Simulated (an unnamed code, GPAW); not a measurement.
# Ballistic transport through stilbene-4,4'-dithiol between two Pd chains, from relaxation to T(E), part 3 of 5

Aim: the conductance of stilbene-4,4'-dithiol between two Pd chains after relaxation, and whether geometry, basis or functional moves it most.

GPAW 26.7.0 and the unnamed code; unnamed-code plane waves; relaxation of the junction with the lead ends held; PAW set soft_1 (the session's first sound run).

So far. Step 2 (Relaxation): The relaxation lowered the energy of the cell by 1.76 eV.

## 4. GPAW, dzp

Localised orbitals split the wire into layers that couple to their neighbours alone, which is what the Green's function method needs; double zeta with polarisation is the usual level for numbers.

This step: GPAW LCAO, PAW setups; Landauer transmission from Green's functions with principal layers (ASE), zero bias (GPAW 26.7.0).

run.py

```python
import json
import numpy as np
from ase import Atoms
from ase.transport.calculators import TransportCalculator
from gpaw import GPAW, FermiDirac
from gpaw.lcao.tools import get_lcao_hamiltonian
from scipy.linalg import eigh

# The junction with lead layers at both ends, along the third cell vector
device = Atoms(
    ['Pd', 'Pd', 'Pd', 'Pd', 'Pd', 'Pd', 'Pd', 'Pd', 'S', 'H', 'C', 'C', 'H', 'C', 'C', 'H', 'C', 'C', 'H', 'C', 'H', 'H', 'C', 'H', 'C', 'C', 'H', 'C', 'C', 'H', 'C', 'C', 'H', 'S', 'Pd', 'Pd', 'Pd', 'Pd', 'Pd', 'Pd', 'Pd', 'Pd'],
    positions=[
        [6.70772, 5.42736, 1.25000],
        [6.70772, 5.42736, 3.75000],
        [6.70772, 5.42736, 6.25000],
        [6.70772, 5.42736, 8.75000],
        [6.70772, 5.42736, 11.25000],
        [6.70772, 5.42736, 13.75000],
        [5.91289, 5.19952, 16.11190],
        [7.06730, 5.39688, 18.41784],
        [5.35298, 5.30905, 19.80058],
        [7.90056, 5.32819, 21.45637],
        [5.73120, 5.29687, 21.50086],
        [7.01989, 5.31156, 22.09963],
        [3.60818, 5.25811, 21.94671],
        [4.61023, 5.27205, 22.37629],
        [7.17332, 5.30601, 23.47559],
        [8.18467, 5.31997, 23.88396],
        [4.77423, 5.26759, 23.74654],
        [6.05701, 5.28548, 24.36010],
        [3.88918, 5.25056, 24.38583],
        [6.13077, 5.28351, 25.80062],
        [8.22776, 5.29423, 26.10099],
        [5.15484, 5.27326, 26.29576],
        [7.25192, 5.29013, 26.59644],
        [9.49512, 5.29304, 28.00840],
        [7.32685, 5.29205, 28.03689],
        [8.61074, 5.29521, 28.64879],
        [5.19945, 5.28909, 28.51600],
        [6.21161, 5.29328, 28.92283],
        [8.77604, 5.30167, 30.01886],
        [9.77895, 5.30450, 30.44693],
        [6.36648, 5.30056, 30.29875],
        [7.65608, 5.30676, 30.89583],
        [5.48641, 5.30049, 30.94305],
        [8.03762, 5.32500, 32.59566],
        [6.32518, 5.39572, 33.98193],
        [7.48879, 5.19194, 36.28191],
        [6.70772, 5.42736, 38.64687],
        [6.70772, 5.42736, 41.14687],
        [6.70772, 5.42736, 43.64687],
        [6.70772, 5.42736, 46.14687],
        [6.70772, 5.42736, 48.64687],
        [6.70772, 5.42736, 51.14687]],
    cell=[[13.41543, 0.0, 0.0], [0.0, 10.85473, 0.0], [0.0, 0.0, 52.39687]],
    pbc=True)

# One principal layer of the lead: the first 5 atoms of the device
lead = Atoms(
    ['Pd', 'Pd', 'Pd', 'Pd', 'Pd'],
    positions=[
        [6.70772, 5.42736, 1.25000],
        [6.70772, 5.42736, 3.75000],
        [6.70772, 5.42736, 6.25000],
        [6.70772, 5.42736, 8.75000],
        [6.70772, 5.42736, 11.25000]],
    cell=[[13.41543, 0.0, 0.0], [0.0, 10.85473, 0.0], [0.0, 0.0, 12.5]],
    pbc=True)

settings = dict(mode='lcao', basis='dzp', xc='PBE', h=0.2,
                occupations=FermiDirac(0.1), maxiter=250,
                mixer=dict(beta=0.1, nmaxold=8, weight=100.0),
                convergence=dict(density=0.0001))
energies = np.arange(-2, 2 + 1e-9, 0.025)
eta = 0.0001
n1, n2 = 1, 1
# k and -k transmit alike, so half of the mesh across the current serves
mesh = [(i, j) for i in range(n1) for j in range(n2) if (i, j) <= (-i % n1, -j % n2)]
weights = np.array([1 if (i, j) == (-i % n1, -j % n2) else 2 for i, j in mesh]) / (n1 * n2)


def ground_state(atoms, size, txt):
    atoms.calc = GPAW(kpts={'size': size, 'gamma': True}, symmetry={'tolerance': 1e-3}, txt=txt, **settings)
    atoms.get_potential_energy()
    return atoms.calc.get_fermi_level()


def blocks(atoms, fermi, points, nz, cells):
    """H - E_F S and S between cell 0 and the cells above it, at each point across the current."""
    kz = np.arange(nz) / nz
    calc = atoms.calc.fixed_density(kpts=[(*k, z) for k in points for z in kz], symmetry='off', txt=None)
    H, S = get_lcao_hamiltonian(calc)
    H = (H - fermi * S).reshape(len(H), len(points), nz, *S.shape[1:])
    S = S.reshape(H.shape[1:])
    phases = [np.exp(-2j * np.pi * kz * R) / nz for R in cells]
    return [(np.einsum('skzij,z->ksij', H, p), np.einsum('kzij,z->kij', S, p)) for p in phases]


def pair(a, b):
    return np.block([[a, b], [b.T.conj(), a]])


def count_channels(h, s, cells, nk=240):
    """Half the number of times that the lead's bands cross each energy, unfolded to its shortest repeat."""
    b = len(h) // cells
    bands = []
    for k in (np.arange(nk + 1) + 0.5) / nk:
        hk, sk = h[:b, :b].copy(), s[:b, :b].copy()
        for R in range(1, cells):
            phase, block = np.exp(2j * np.pi * k * R), slice(R * b, (R + 1) * b)
            hk += h[:b, block] * phase + (h[:b, block] * phase).T.conj()
            sk += s[:b, block] * phase + (s[:b, block] * phase).T.conj()
        w, u = eigh(sk)
        x = u[:, w > 1e-5] / w[w > 1e-5]**0.5  # drop near-dependent combinations
        bands.append(np.r_[eigh(x.T.conj() @ hk @ x, eigvals_only=True), [1e9] * (w <= 1e-5).sum()])
    below = np.array(bands)[:, :, None] < energies
    return (below[1:] != below[:-1]).sum((0, 1)) / 2


fermi_lead = ground_state(lead, (1, 1, 9), 'lead.txt')
fermi_device = ground_state(device, (1, 1, 2), 'device.txt')
T, channels, eigen, tail, misfit, shifts = [], [], [], 0.0, 0.0, []
for first in range(0, len(mesh), 62):
    points = [(i / n1, j / n2) for i, j in mesh[first:first + 62]]
    (H0k, S0k), (H1k, S1k), (H2k, _) = blocks(lead, fermi_lead, points, 5, range(3))
    [(Hk, Sk)] = blocks(device, fermi_device, points, 2, [0])
    tail = max(tail, abs(H2k).max())
    for H0, S0, H1, S1, H, S in zip(H0k, S0k, H1k, S1k, Hk, Sk):
        n = len(S0)
        # Shift the lead onto the potential of the device's first layer
        shift = ((H[:, 0, 0] - H0[:, 0, 0]) / S0[0, 0]).real.mean()
        shifts.append(shift)
        misfit = max(misfit, abs(H[:, :n, :n] - H0 - shift * S0).max())
        Tk, Ck, Ek = [], [], []
        for s in range(len(H)):
            t = s % len(H0)  # a lead without moments serves both spins
            h1, s1 = pair(H0[t] + shift * S0, H1[t] + shift * S1), pair(S0, S1)
            leads = dict(h1=h1, s1=s1, energies=energies, eta=eta, eta1=eta, eta2=eta)
            calc = TransportCalculator(h=H[s], s=S, eigenchannels=3, **leads)
            Tk.append(calc.get_transmission())
            Ek.append(np.sort(calc.eigenchannels_ne, axis=0)[::-1])
            Ck.append(count_channels(h1, s1, 10))
        T.append(Tk)
        channels.append(Ck)
        eigen.append(Ek)
T, channels = np.array(T), np.array(channels)
mean, open_channels = np.einsum('kse,k->se', T, weights), np.einsum('kse,k->se', channels, weights)

print(f'basis functions: device {len(S)}, principal layer {n}')
print(f'Fermi level: lead {fermi_lead:.4f} eV, device {fermi_device:.4f} eV; lead shifted by {np.mean(shifts):.4f} eV')
print(f'largest coupling past the next layer {tail:.2e} eV, largest misfit of the first layer {misfit:.3f} eV')
print('  E-E_F (eV)   ' + 'T (one spin)  channels')
for e, t, c in zip(energies, mean.T, open_channels.T):
    print(f'{e:10.3f}  ', *[f'{x:11.4e}' for x in t], *[f'{x:9.4f}' for x in c])

kT = 8.617333e-5 * 300
fine = np.linspace(energies[0], energies[-1], 4001)
both = np.exp(np.interp(fine, energies, np.log(np.maximum(mean.sum(0) * 2 / len(mean), 1e-30))))
fermi = lambda mu: 1 / (1 + np.exp(np.clip((fine - mu) / kT, -200, 200)))
slope = fermi(0) * (1 - fermi(0)) / kT
G = np.trapezoid(both * slope, fine) / 2
seebeck = -np.trapezoid(both * slope * fine, fine) / (2 * G * 300) * 1e6
print(f'conductance at 300 K: {G:.5g} G0 a cell; thermopower {seebeck:.4g} uV/K')
bias = [0.1, 0.2, 0.5, 1.0, 1.5, 2.0]
current = [38.74 * np.trapezoid(both * (fermi(V / 2) - fermi(-V / 2)), fine) for V in bias]
for V, I in zip(bias, current):
    print(f'current from the zero-bias T(E) at {V} V: {I:.5g} uA')
zero = abs(energies).argmin()
json.dump(dict(energies=energies.tolist(), T=mean.tolist(), channels=open_channels.tolist(), G=G, seebeck=seebeck,
               bias=bias, current=current, tail=tail, misfit=misfit, shift=np.mean(shifts), n_device=len(S), n_lead=n,
               fermi=[fermi_lead, fermi_device], energy=device.get_potential_energy(),
               moments=device.get_magnetic_moments().tolist(), mesh=mesh, weights=weights.tolist(),
               T_k=T[:, :, zero].tolist(), eigen=np.array(eigen[0]).tolist()), open('result.json', 'w'))
```

The run is started by

```bash
$ OMP_NUM_THREADS=1 OPENBLAS_NUM_THREADS=1 python run.py
```

The program printed:

```text
basis functions: device 690, principal layer 135
Fermi level: lead -4.4814 eV, device -4.1695 eV; lead shifted by -0.0035 eV
largest coupling past the next layer 1.07e-04 eV, largest misfit of the first layer 0.036 eV
  E-E_F (eV)   T (one spin)  [channel counts left out]
    -2.000    5.8407e-03
    -1.975    1.9253e-03
    -1.950    9.9893e-04
    -1.925    6.6139e-04
    -1.900    5.1885e-04
    -1.875    4.6192e-04
    -1.850    4.5694e-04
    -1.825    4.9300e-04
    -1.800    5.7149e-04
    -1.775    7.0220e-04
    -1.750    9.0277e-04
    -1.725    1.1989e-03
    -1.700    1.6235e-03
    -1.675    2.2130e-03
    -1.650    2.9970e-03
    -1.625    4.0022e-03
[...]
1.825    1.1362e-06
     1.850    3.2952e-06
     1.875    2.2853e-08
     1.900    1.0998e-07
     1.925    1.6501e-07
     1.950    2.0477e-07
     1.975    2.3871e-07
     2.000    2.7161e-07
conductance at 300 K: 0.11338 G0 a cell; thermopower -102.2 uV/K
current from the zero-bias T(E) at 0.1 V: 0.91046 uA
current from the zero-bias T(E) at 0.2 V: 1.6561 uA
current from the zero-bias T(E) at 0.5 V: 2.5971 uA
current from the zero-bias T(E) at 1.0 V: 14.812 uA
current from the zero-bias T(E) at 1.5 V: 17.603 uA
current from the zero-bias T(E) at 2.0 V: 17.653 uA
```

Numbers from this step:

- conductance: 0.1134 G₀
- largest coupling past the next principal layer: 1.07e-4 eV
- largest misfit of the first principal layer: 0.03580 eV
- shift that aligns the lead: -0.003457 eV
- basis functions of the junction: 690
- basis functions of a principal layer: 135
- transmission at the Fermi level (one spin): 0.05637

One spin. The transmission, zone mean by energy, zero at the Fermi level:

energy (eV), log10 transmission, zone mean and a bar from the least value:
```
   -2.000       -2.2 ####################
   -1.900       -3.3 ################
   -1.800       -3.2 ################
   -1.700       -2.8 ##################
   -1.600       -2.3 ####################
   -1.500       -1.9 ######################
   -1.400       -1.5 #######################
   -1.300        0.0 ##############################
   -1.200       -2.1 #####################
   -1.100       -3.0 #################
   -1.000       -3.4 ###############
   -0.900       -3.0 #################
   -0.800       -2.5 ###################
   -0.700       -1.8 ######################
   -0.600       -1.0 ##########################
   -0.500       -0.2 #############################
   -0.425        0.0 ##############################
   -0.400       -0.1 ##############################
   -0.325        0.0 ##############################
   -0.300       -0.4 ############################
   -0.200       -1.5 ########################
   -0.100       -1.7 #######################
    0.000       -1.2 #########################
    0.050       -0.2 #############################
    0.100       -1.6 #######################
    0.200       -6.7 #
    0.300       -6.5 ##
    0.400       -6.5 ##
    0.500       -6.4 ##
    0.600       -6.4 ##
    0.700       -6.4 ##
    0.800       -6.4 ##
    0.900       -6.4 ##
    1.000       -6.5 ##
    1.100       -6.5 ##
    1.200       -6.5 ##
    1.300       -6.5 ##
    1.400       -6.5 ##
    1.500       -6.5 ##
    1.600       -6.5 ##
    1.700       -6.5 ##
    1.800       -6.2 ###
    1.900       -7.0 
    2.000       -6.6 ##
```

Not self-consistent under bias; the bias window is split evenly. The current through one cell, from the zero-bias transmission by bias:

| bias (V) | current through one cell, from the zero-bias transmission (μA) |
| --- | --- |
| 0.100 | 0.910 |
| 0.200 | 1.66 |
| 0.500 | 2.60 |
| 1.000 | 14.8 |
| 1.500 | 17.6 |
| 2.000 | 17.7 |

Table of transmission of the three most open eigenchannels by energy, zero at the Fermi level:

| energy (eV) | channel 1 | channel 2 | channel 3 |
| --- | --- | --- | --- |
| -2.000 | 0.00584 | 1.3e-7 | 2.9e-10 |
| -1.900 | 5.2e-4 | 3.1e-7 | 5.1e-9 |
| -1.800 | 5.7e-4 | 3.0e-7 | 2.2e-7 |
| -1.700 | 0.00162 | 1.9e-6 | 1.6e-7 |
| -1.600 | 0.00520 | 6.3e-6 | 1.0e-7 |
| -1.500 | 0.0116 | 8.6e-6 | 6.9e-8 |
| -1.400 | 0.0294 | 5.5e-6 | 5.2e-8 |
| -1.300 | 0.897 | 2.4e-6 | 4.1e-8 |
| -1.200 | 0.00787 | 8.7e-7 | 3.4e-8 |
| -1.100 | 0.00104 | 2.4e-7 | 3.1e-8 |
| -1.000 | 4.2e-4 | 1.0e-7 | 5.8e-8 |
| -0.900 | 8.9e-4 | 6.1e-7 | 3.3e-8 |
| -0.800 | 0.00351 | 6.0e-7 | 3.4e-8 |
| -0.700 | 0.0159 | 1.5e-7 | 3.8e-8 |
| -0.600 | 0.0924 | 1.3e-6 | 5.1e-8 |
| -0.500 | 0.692 | 1.7e-5 | 4.0e-8 |
| -0.400 | 0.848 | 5.7e-7 | 1.2e-7 |
| -0.300 | 0.418 | 4.9e-7 | 1.4e-7 |
| -0.200 | 0.0323 | 6.3e-7 | 2.3e-7 |
| -0.100 | 0.0215 | 4.3e-7 | 2.5e-7 |
| 0.000 | 0.0564 | 2.0e-7 | 1.8e-7 |
| 0.100 | 0.0227 | 1.2e-7 | 4.3e-8 |
| 0.200 | 2.2e-7 | 0 | 0 |

One computed point stands apart from its neighbours (T = 0.623 at 0.05 eV, between 0.123 and 0.217), which enters the thermal average. Couplings past the next layer reach 1.1e-4 eV, small enough to drop; the matrix elements of the cell's first layer differ from the bulk lead's by up to 0.036 eV. That layer keeps its own values in the calculation, and only beyond it is the lead taken as perfect. The Fermi levels of lead and junction count from different zeros of potential, one for each periodic cell; with both set to zero, the small remaining shift is what aligns them. By hand: G = 0.1134 × 77.48 μS = 8.78 μS, a resistance of 114 kΩ; at 0.1 V a linear junction would pass 0.878 μA, and the integral over the bias window gives 0.910 μA.

## 5. GPAW, szp: basis = "szp(dzp)"

The second zeta is dropped, the polarisation orbitals stay.

Edit run.py of step 4 so:

```diff
@@ -69,3 +69,3 @@
 
-settings = dict(mode='lcao', basis='dzp', xc='PBE', h=0.2,
+settings = dict(mode='lcao', basis='szp(dzp)', xc='PBE', h=0.2,
                 occupations=FermiDirac(0.1), maxiter=250,
```

The program printed:

```text
basis functions: device 424, principal layer 75
Fermi level: lead -4.6414 eV, device -4.6624 eV; lead shifted by 0.0004 eV
largest coupling past the next layer 1.09e-04 eV, largest misfit of the first layer 0.028 eV
  E-E_F (eV)   T (one spin)  [channel counts left out]
    -2.000    5.9260e-04
    -1.975    3.6079e-04
    -1.950    2.5465e-04
    -1.925    2.0439e-04
    -1.900    1.8454e-04
    -1.875    1.8644e-04
    -1.850    2.0885e-04
    -1.825    2.5689e-04
    -1.800    3.4252e-04
    -1.775    4.8724e-04
    -1.750    7.2611e-04
    -1.725    1.1117e-03
    -1.700    1.7157e-03
    -1.675    2.6238e-03
    -1.650    4.0407e-03
    -1.625    5.7202e-03
[...]
1.825    5.2344e-08
     1.850    5.8333e-08
     1.875    6.3031e-08
     1.900    6.6755e-08
     1.925    6.9732e-08
     1.950    7.2129e-08
     1.975    7.4072e-08
     2.000    7.5657e-08
conductance at 300 K: 0.1161 G0 a cell; thermopower -18.4 uV/K
current from the zero-bias T(E) at 0.1 V: 0.75718 uA
current from the zero-bias T(E) at 0.2 V: 1.0757 uA
current from the zero-bias T(E) at 0.5 V: 1.4295 uA
current from the zero-bias T(E) at 1.0 V: 9.3821 uA
current from the zero-bias T(E) at 1.5 V: 14.366 uA
current from the zero-bias T(E) at 2.0 V: 14.432 uA
```

Numbers from this step:

* conductance: 0.1161 G₀
* largest coupling past the next principal layer: 1.09e-4 eV
* largest misfit of the first principal layer: 0.02792 eV
* shift that aligns the lead: 3.99e-4 eV
* basis functions of the junction: 424
* basis functions of a principal layer: 75
* transmission at the Fermi level (one spin): 0.1560

One spin. The transmission, zone mean by energy, zero at the Fermi level:

| energy (eV) | transmission, zone mean |
| --- | --- |
| -2.000 | 5.9e-4 |
| -1.800 | 3.4e-4 |
| -1.600 | 0.00813 |
| -1.425 | 0.459 |
| -1.400 | 0.0684 |
| -1.200 | 4.3e-4 |
| -1.000 | 4.5e-4 |
| -0.800 | 0.00424 |
| -0.600 | 0.0918 |
| -0.525 | 0.871 |
| -0.400 | 0.705 |
| -0.375 | 0.962 |
| -0.200 | 0.0187 |
| 0.000 | 0.156 |
| 0.025 | 0.624 |
| 0.200 | 3.4e-8 |
| 0.400 | 7.8e-8 |
| 0.600 | 1.1e-7 |
| 0.800 | 1.3e-7 |
| 1.000 | 1.5e-7 |
| 1.200 | 1.6e-7 |
| 1.400 | 1.9e-7 |
| 1.600 | 5.3e-7 |
| 1.800 | 4.5e-8 |
| 2.000 | 7.6e-8 |

Not self-consistent under bias; the bias window is split evenly. The current through one cell, from the zero-bias transmission by bias:

| bias (V) | current through one cell, from the zero-bias transmission (μA) |
| --- | --- |
| 0.100 | 0.757 |
| 0.200 | 1.08 |
| 0.500 | 1.43 |
| 1.000 | 9.38 |
| 1.500 | 14.4 |
| 2.000 | 14.4 |

Transmission of the three most open eigenchannels against energy, zero at the Fermi level:

| energy (eV) | channel 1 | channel 2 | channel 3 |
| --- | --- | --- | --- |
| -2.000 | 5.9e-4 | 6.6e-8 | 2.1e-10 |
| -1.900 | 1.8e-4 | 1.4e-7 | 9.7e-10 |
| -1.800 | 3.4e-4 | 1.2e-7 | 1.2e-7 |
| -1.700 | 0.00171 | 1.1e-6 | 6.6e-8 |
| -1.600 | 0.00813 | 2.8e-6 | 4.0e-8 |
| -1.500 | 0.0420 | 2.6e-6 | 2.6e-8 |
| -1.400 | 0.0684 | 1.3e-6 | 1.9e-8 |
| -1.300 | 0.00276 | 4.8e-7 | 1.4e-8 |
| -1.200 | 4.3e-4 | 1.7e-7 | 1.2e-8 |
| -1.100 | 2.1e-4 | 5.4e-8 | 3.0e-8 |
| -1.000 | 4.5e-4 | 5.1e-8 | 7.0e-9 |
| -0.900 | 0.00118 | 7.3e-8 | 4.8e-9 |
| -0.800 | 0.00424 | 2.0e-8 | 1.2e-8 |
| -0.700 | 0.0216 | 6.3e-8 | 1.2e-8 |
| -0.600 | 0.0918 | 1.5e-7 | 9.4e-10 |
| -0.500 | 0.629 | 9.3e-7 | 4.9e-8 |
| -0.400 | 0.705 | 3.2e-6 | 1.1e-8 |
| -0.300 | 0.0685 | 2.0e-6 | 5.8e-9 |
| -0.200 | 0.0187 | 2.1e-6 | 2.2e-8 |
| -0.100 | 0.0205 | 1.8e-6 | 4.2e-8 |
| 0.000 | 0.156 | 6.5e-7 | 3.0e-8 |
| 0.100 | 1.1e-9 | 3.8e-12 | 0 |

The conductance, 0.116 G₀, lies 2.4 % above that of the dzp run. At 0.025 eV T drops to or jumps from 0.624 where the lead's channel count changes: a band edge of the lead lies in the thermal window, and enters the average.

## 6. Minimal basis

The minimal basis is the cheapest rung: no second zeta and no polarisation.

Edit run.py of step 5 so:

```diff
@@ -69,3 +69,3 @@
 
-settings = dict(mode='lcao', basis='szp(dzp)', xc='PBE', h=0.2,
+settings = dict(mode='lcao', basis='sz(dzp)', xc='PBE', h=0.2,
                 occupations=FermiDirac(0.1), maxiter=250,
```

The program printed:

```text
basis functions: device 266, principal layer 60
Fermi level: lead -4.6660 eV, device -4.7749 eV; lead shifted by 0.0010 eV
largest coupling past the next layer 1.08e-04 eV, largest misfit of the first layer 0.034 eV
  E-E_F (eV)   T (one spin)  channels
    -2.000    4.0722e-04    3.0000
    -1.975    3.0473e-04    3.0000
    -1.950    2.6265e-04    3.0000
[...]
1.975    4.7272e-08    1.0000
     2.000    4.7840e-08    1.0000
conductance at 300 K: 0.11917 G0 a cell; thermopower 42.18 uV/K
current from the zero-bias T(E) at 0.1 V: 0.77963 uA
current from the zero-bias T(E) at 0.2 V: 1.1201 uA
current from the zero-bias T(E) at 0.5 V: 1.4971 uA
current from the zero-bias T(E) at 1.0 V: 9.8062 uA
current from the zero-bias T(E) at 1.5 V: 13.052 uA
current from the zero-bias T(E) at 2.0 V: 13.092 uA
```

Numbers from this step:

```
conductance                                             : 0.1192 G₀
largest coupling past the next principal layer          : 1.08e-4 eV
largest misfit of the first principal layer             : 0.03357 eV
shift that aligns the lead                              : 9.59e-4 eV
basis functions of the junction                         : 266
basis functions of a principal layer                    : 60
transmission at the Fermi level (one spin)              : 0.3542
open channels of the lead at the Fermi level (one spin) : 4
```

One spin. Transmission, zone mean against energy, zero at the Fermi level:

| energy (eV) | transmission, zone mean |
| --- | --- |
| -2.000 | 4.1e-4 |
| -1.900 | 2.8e-4 |
| -1.800 | 8.9e-4 |
| -1.700 | 0.00568 |
| -1.600 | 0.0394 |
| -1.500 | 0.435 |
| -1.475 | 0.938 |
| -1.400 | 0.0898 |
| -1.300 | 0.00898 |
| -1.200 | 0.00205 |
| -1.100 | 5.2e-4 |
| -1.000 | 4.4e-4 |
| -0.900 | 8.5e-4 |
| -0.800 | 0.00264 |
| -0.700 | 0.0118 |
| -0.600 | 0.0430 |
| -0.500 | 0.799 |
| -0.400 | 0.554 |
| -0.375 | 0.908 |
| -0.300 | 0.0829 |
| -0.200 | 0.0173 |
| -0.100 | 0.0220 |
| 0.000 | 0.354 |
| 0.100 | 2.3e-9 |
| 0.200 | 3.7e-8 |
| 0.300 | 5.8e-8 |
| 0.400 | 7.1e-8 |
| 0.500 | 8.1e-8 |
| 0.600 | 8.9e-8 |
| 0.700 | 9.6e-8 |
| 0.800 | 1.0e-7 |
| 0.900 | 1.0e-7 |
| 1.000 | 1.1e-7 |
| 1.100 | 1.1e-7 |
| 1.200 | 1.1e-7 |
| 1.300 | 1.2e-7 |
| 1.400 | 1.2e-7 |
| 1.500 | 1.4e-7 |
| 1.600 | 2.6e-7 |
| 1.700 | 4.4e-9 |
| 1.800 | 3.1e-8 |
| 1.900 | 4.4e-8 |
| 2.000 | 4.8e-8 |

The conductance, 0.119 G₀, lies 5.1 % above that of the dzp run. At 0.1 eV T drops to or jumps from 2.3e-9 where the lead's channel count changes: a band edge of the lead lies in the thermal window, and enters the average.

(Part 3 of 5 ends here.)

[Logs are printed without paths, hosts, clocks, repeated set-up lines and the standing remarks that a program may print on its own settings, such as how far it seeks lower states.]

[Hosts, paths, dates, database ids (printed as entryN), source tags and the programs' standing remarks are cut or masked in the printed files.]
